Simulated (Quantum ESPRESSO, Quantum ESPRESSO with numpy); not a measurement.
# Band extrema and thermoelectric coefficients of AlGaN2 ([0001] superlattice of 2 + 2 bilayers, cell built by hand), part 7 of 7

Wanted: the gap, valleys, effective masses and constant-relaxation-time transport of AlGaN2 ([0001] superlattice of 2 + 2 bilayers, cell built by hand).

Quantum ESPRESSO 7.5; DFT PBEsol, scalar-relativistic, plane waves, GBRV ultrasoft pseudopotentials.

So far. Step 6 (Bands along a path): On this path the gap is direct, 2.72 eV, with the valence top at Γ and the conduction bottom at Γ. Step 7 (Curvature at the band edges): The refined gap is 2.717 eV, within a few meV of the value on the ground-state mesh.

The structure was built from a prototype and need not be the compound's stable phase.

## (8) Transport from the interpolated bands

The bands are interpolated by star functions and summed on a fine mesh. With rigid bands and one relaxation time τ, the Seebeck coefficient is free of τ and the conductivities scale with it.

This step: DFT PBEsol, scalar-relativistic, plane waves, GBRV ultrasoft pseudopotentials (Quantum ESPRESSO with numpy post-processing).

This step gave:

```yaml
hole_density_of_states_mass_at_300_k: 3.41 m_e, all valleys
electron_density_of_states_mass_at_300_k: 0.252 m_e, all valleys; rough where light
gap_used: 2.717 eV
```

Rigid bands, constant relaxation time; rows that the mesh does not resolve are left out; y agrees with x. Transport, by row, the first 40 of 45 rows:

```
T (K)  doping (cm^-3, + holes)  mu - E_VBM (eV)  S x (uV/K)  S z (uV/K)  sigma/tau x (1/(Ω m s))  sigma/tau z (1/(Ω m s))  kappa_e/tau x (W/(m K s))  kappa_e/tau z (W/(m K s))  S² sigma/tau x (W/(m K² s))  S² sigma/tau z (W/(m K² s))  R_H, B along z (cm³/C)  Lorenz number (1e-8 V²/K²)  conductivity mass (m_e)  minority/majority carriers  mean S with tau ~ 1/DOS (uV/K)
  300                 -1.00e21            3.705        -9.6         5.3                  5.56e19                  2.76e19                    4.13e14                    2.00e14                       5.07e9                       7.72e8                 -0.0063                        2.47                    0.609                    9.10e-64                            -0.7
  300                 -3.00e20            3.258       -18.1         -18                  2.34e19                  2.33e19                    1.66e14                    1.65e14                       7.69e9                       7.56e9                 -0.0207                        2.36                    0.362                    9.60e-56                            -8.2
  300                 -1.00e20            3.001       -35.2       -36.7                  9.29e18                  9.18e18                    6.62e13                    6.73e13                      1.15e10                      1.24e10                 -0.0625                         2.4                    0.305                    6.20e-51                           -16.1
  300                 -3.00e18            2.724      -225.2      -227.9                  3.32e17                  3.08e17                    1.90e12                    1.80e12                      1.68e10                      1.60e10                   -2.09                        1.92                    0.261                    9.20e-45                            -173
  300                 -1.00e18             2.69      -314.9      -317.8                  1.12e17                  1.03e17                    6.22e11                    5.85e11                      1.11e10                      1.04e10                   -6.27                        1.87                    0.259                    1.00e-43                          -255.7
  300                 -1.00e17            2.628      -510.9        -514                  1.12e16                  1.03e16                    6.17e10                    5.78e10                       2.92e9                       2.72e9                   -62.7                        1.85                    0.259                    1.10e-41                            -449
  300                  1.00e17           0.1904         828       775.6                  2.61e15                  9.56e13                    1.13e10                     5.86e8                       1.79e9                     57500000                     107                        1.46                     1.59                    1.10e-41                           814.2
  300                  1.00e18           0.1308       629.5       577.3                  2.61e16                  9.54e14                    1.13e11                     5.86e9                      1.04e10                       3.18e8                    10.7                        1.46                     1.59                    1.10e-43                           615.7
  300                  3.00e18           0.1022       534.8       482.8                  7.84e16                  2.85e15                    3.40e11                    1.76e10                      2.24e10                       6.65e8                    3.55                        1.46                     1.59                    1.30e-44                           521.1
  300                  1.00e19           0.0707         431       379.9                  2.62e17                  9.38e15                    1.14e12                    5.91e10                      4.86e10                       1.35e9                    1.06                        1.46                     1.59                    1.10e-45                           417.5
  300                  3.00e19           0.0409       336.2       287.7                  7.86e17                  2.71e16                    3.46e12                    1.80e11                      8.88e10                       2.25e9                   0.353                        1.48                     1.59                    1.20e-46                           323.1
  300                  1.00e20            0.005       232.3       194.4                  2.62e18                  8.02e16                    1.20e13                    6.33e11                      1.42e11                       3.03e9                   0.104                        1.54                     1.59                    8.80e-48                           220.4
  300                  3.00e20          -0.0379       139.1       140.6                  7.81e18                  1.90e17                    3.98e13                    2.15e12                      1.51e11                       3.76e9                  0.0332                        1.72                      1.6                    5.60e-49                           128.3
  300                  1.00e21          -0.1263          57       184.7                  2.37e19                  8.35e17                    1.55e14                    9.84e12                      7.70e10                      2.85e10                 0.00833                        2.21                     1.75                    5.40e-51                            42.9
  600                 -1.00e21            3.702       -19.3        11.5                  5.56e19                  2.75e19                    7.95e14                    3.93e14                      2.07e10                       3.64e9                -0.00627                        2.38                    0.609                    3.00e-32                            -1.3
  600                 -3.00e20            3.252       -38.7       -32.3                  2.30e19                  2.27e19                    3.28e14                    3.03e14                      3.44e10                      2.36e10                 -0.0209                        2.33                     0.37                    6.00e-28                           -13.2
  600                 -1.00e20            2.992         -72       -73.6                  9.12e18                  9.11e18                    1.22e14                    1.20e14                      4.73e10                      4.94e10                 -0.0626                        2.22                    0.309                    2.80e-25                           -36.2
  600                 -3.00e19             2.83      -136.9      -140.3                  3.00e18                  2.92e18                    3.64e13                    3.55e13                      5.63e10                      5.74e10                  -0.209                        2.02                    0.284                    2.10e-23                           -93.4
  600                 -1.00e19            2.739      -215.9      -219.7                  1.04e18                  9.90e17                    1.18e13                    1.15e13                      4.82e10                      4.78e10                  -0.628                        1.92                    0.276                    3.70e-22                          -168.2
  600                 -3.00e18            2.664      -313.3      -317.3                  3.15e17                  2.99e17                    3.50e12                    3.39e12                      3.09e10                      3.01e10                    -2.1                        1.87                    0.273                    5.20e-21                          -261.4
  600                 -1.00e18            2.603      -406.1      -410.1                  1.05e17                  9.99e16                    1.16e12                    1.12e12                      1.74e10                      1.68e10                   -6.29                        1.85                    0.272                    5.00e-20                          -352.4
  600                 -1.00e17            2.483      -603.6      -607.6                  1.06e16                  1.00e16                    1.16e11                    1.12e11                       3.85e9                       3.69e9                   -62.9                        1.84                    0.272                    5.20e-18                          -549.1
  600                  1.00e17            0.425       889.4        1004                  2.48e15                  1.10e14                    2.21e10                     2.75e9                       1.96e9                       1.11e8                    95.2                        1.54                     1.67                    5.20e-18                           872.1
  600                  1.00e18           0.3059         691         806                  2.48e16                  1.10e15                    2.21e11                    2.75e10                      1.18e10                       7.18e8                    9.52                        1.54                     1.67                    5.20e-20                           673.7
  600                  3.00e18            0.249       596.3       711.6                  7.44e16                  3.32e15                    6.62e11                    8.23e10                      2.65e10                       1.68e9                    3.17                        1.54                     1.67                    5.80e-21                             579
  600                  1.00e19           0.1863       492.6       608.7                  2.48e17                  1.11e16                    2.21e12                    2.74e11                      6.02e10                       4.10e9                   0.951                        1.54                     1.67                    5.20e-22                           475.3
  600                  3.00e19           0.1283         398       516.4                  7.43e17                  3.33e16                    6.67e12                    8.19e11                      1.18e11                       8.88e9                   0.316                        1.55                     1.67                    5.60e-23                           380.6
  600                  1.00e20           0.0619       294.6       420.6                  2.46e18                  1.13e17                    2.26e13                    2.69e12                      2.14e11                      2.00e10                  0.0937                        1.59                     1.68                    4.70e-24                           277.1
  600                  3.00e20          -0.0072       201.4       343.3                  7.28e18                  3.66e17                    7.12e13                    7.80e12                      2.95e11                      4.32e10                  0.0302                        1.68                      1.7                    4.10e-25                           183.3
  600                  1.00e21          -0.1149       108.8       250.4                  2.26e19                  1.95e18                    2.63e14                    2.68e13                      2.68e11                      1.22e11                 0.00804                        1.95                     1.79                    1.50e-26                            88.5
  900                 -3.00e20             3.24       -58.3       -45.5                  2.26e19                  2.17e19                    4.70e14                    3.89e14                      7.69e10                      4.49e10                  -0.021                        2.21                    0.379                    1.50e-18                           -19.4
  900                 -1.00e20            2.976        -104      -103.5                  8.87e18                  8.84e18                    1.68e14                    1.58e14                      9.60e10                      9.48e10                  -0.063                        2.07                    0.318                    1.30e-16                           -58.3
  900                 -3.00e19            2.799      -181.6        -184                  2.88e18                  2.82e18                    5.01e13                    4.79e13                      9.51e10                      9.56e10                   -0.21                        1.92                    0.295                    4.40e-15                          -130.1
  900                 -1.00e19            2.687      -266.9        -270                  9.88e17                  9.58e17                    1.65e13                    1.58e13                      7.04e10                      6.99e10                   -0.63                        1.85                    0.288                    5.60e-14                            -213
  900                 -3.00e18            2.583      -367.1      -370.5                  2.99e17                  2.89e17                    4.92e12                    4.71e12                      4.03e10                      3.97e10                    -2.1                        1.82                    0.286                    7.00e-13                          -311.7
  900                 -1.00e18            2.495      -460.7      -464.2                  1.00e17                  9.66e16                    1.64e12                    1.57e12                      2.12e10                      2.08e10                   -6.31                        1.81                    0.285                    6.60e-12                          -404.7
  900                 -1.00e17            2.315      -658.7      -662.1                  1.00e16                  9.67e15                    1.63e11                    1.57e11                       4.35e9                       4.24e9                   -63.1                        1.81                    0.284                    6.70e-10                          -602.4
  900                  1.00e17           0.6769       931.8        1068                  2.32e15                  1.95e14                    3.30e10                     3.97e9                       2.02e9                       2.22e8                      88                         1.6                     1.75                    6.70e-10                           908.1
  900                  1.00e18           0.4982       733.4       869.9                  2.32e16                  1.95e15                    3.30e11                    3.97e10                      1.25e10                       1.47e9                     8.8                        1.61                     1.75                    6.70e-12                           709.7
  900                  3.00e18           0.4129       638.7       775.2                  6.97e16                  5.85e15                    9.90e11                    1.19e11                      2.84e10                       3.51e9                    2.93                        1.61                     1.75                    7.40e-13                           615.1
```

Mean of the diagonal. The Seebeck coefficient by p-type doping:

```
p-type doping (cm^-3)  300 K (μV/K)  600 K (μV/K)  900 K (μV/K)
               1.0e17           810           928           977
               1.0e18           612           729           779
               3.0e18           518           635           684
               1.0e19           414           531           580
               3.0e19           320           438           486
               1.0e20           220           337           383
               3.0e20           140           249           289
               1.0e21          99.6           156           186
```

The density of states has structure finer than the step of the table below, so its rows give means over 0.25 eV, whole bins alone (the curve runs from -1.5 to 4.2 eV). Peaks (eV: height): -1.320: 9.86.

The density of states by energy, zero at the valence-band maximum; means over each step:

```
energy (eV)  density of states (states/eV/cell)
      -1.25                                7.30
      -1.00                                4.67
      -0.75                                3.08
      -0.50                                1.99
      -0.25                                1.08
       0.00                               0.338
       0.25                                   0
       0.50                                   0
       0.75                                   0
       1.00                                   0
       1.25                                   0
       1.50                                   0
       1.75                                   0
       2.00                                   0
       2.25                                   0
       2.50                                   0
       2.75                              0.0135
       3.00                              0.0503
       3.25                              0.0863
       3.50                               0.141
       3.75                               0.190
       4.00                               0.282
```

Settings: bands on 18×18×4 points, 797 star functions (5 a point), sums on 90×90×24; no shift of the gap.

The thermal density-of-states mass of electrons, 0.25 mₑ, agrees with 0.24 mₑ from the curvature and the valley count.

## (9) Summary of results

```
gap                                                      : 2.717 eV, direct
valence-band maximum                                     : Γ
conduction-band minimum                                  : Γ
electron masses (mₑ)                                     : 0.237, 0.239, 0.239
hole masses along [100], from the top branch down (mₑ)   : 1.81, 0.235
hole masses along [001], from the top branch down (mₑ)   : 8.5, 8.5
Seebeck coefficient at 300 K, p-type 1e19 cm⁻³ (x, y, z) : 431, 431, 380 µV/K
```

**Reading.** AlGaN2 ([0001] superlattice of 2 + 2 bilayers, cell built by hand) has a direct gap of 2.72 eV at this level, from Γ to Γ, with conductivity masses of 0.24 mₑ (from the curvature) for electrons and 1.6 mₑ (thermal average) for holes. The conduction valley is nearly isotropic. The valence top is 2-fold degenerate, so holes have several branches whose masses depend on direction. At 1e20 cm⁻³ and 300 K the power factor over τ is larger for holes, by a factor of 8.1; equal relaxation times are assumed, which favours heavy bands. Between 1e17 and 1e18 cm⁻³ the Seebeck coefficient of holes falls by 198 µV/K, the (k/e) ln 10 = 198 µV/K a decade of a non-degenerate gas. At 300 K and 1e18 cm⁻³ the holes give a Lorenz number of 1.46e-8 V²/K², against 1.86e-8 for one parabolic band: bands that are flat along one direction or narrow against kT pull it down (1.49e-8 in two dimensions). Semilocal functionals usually give gaps that are too small, and light masses that are too light along with them. Spin–orbit coupling is left out, which can shift and split bands of the heavier elements. The cell was built by hand with ideal stacking and relaxed free-standing, without a substrate.

Wall times in the study that this comes from, which may hold more runs than are used here (Quantum ESPRESSO's pw.x, PBEsol, AlGaN2, 8 atoms, cutoff 45 Ry), all on 4 MPI ranks of Arm Neoverse V1, shared host:

| run | k-mesh | dense mesh | runs | wall time |
| --- | --- | --- | --- | --- |
| SCF | 6×6×2 | – | 1 | 16 s |
| cell relaxation | 9×9×2 | – | 1 | 3 min |
| SCF | 9×9×2 | – | 1 | 24 s |
| states at fixed density | 18×18×4 | 18×18×4 | 1 | 80 s |
| bands at fixed density | – | – | 2 | 42 to 51 s each |

Each time is that of one step. Some steps read the files of earlier runs, which need not all be listed here.

[Launcher and loader lines and one remark on files are left out of these logs.]

[Logs are printed without paths, hosts, clocks, repeated set-up lines and the standing remarks that a program may print on its own settings, such as how far it seeks lower states.]

[Hosts, paths, dates, database ids (printed as entryN), source tags and the programs' standing remarks are cut or masked in the printed files.]
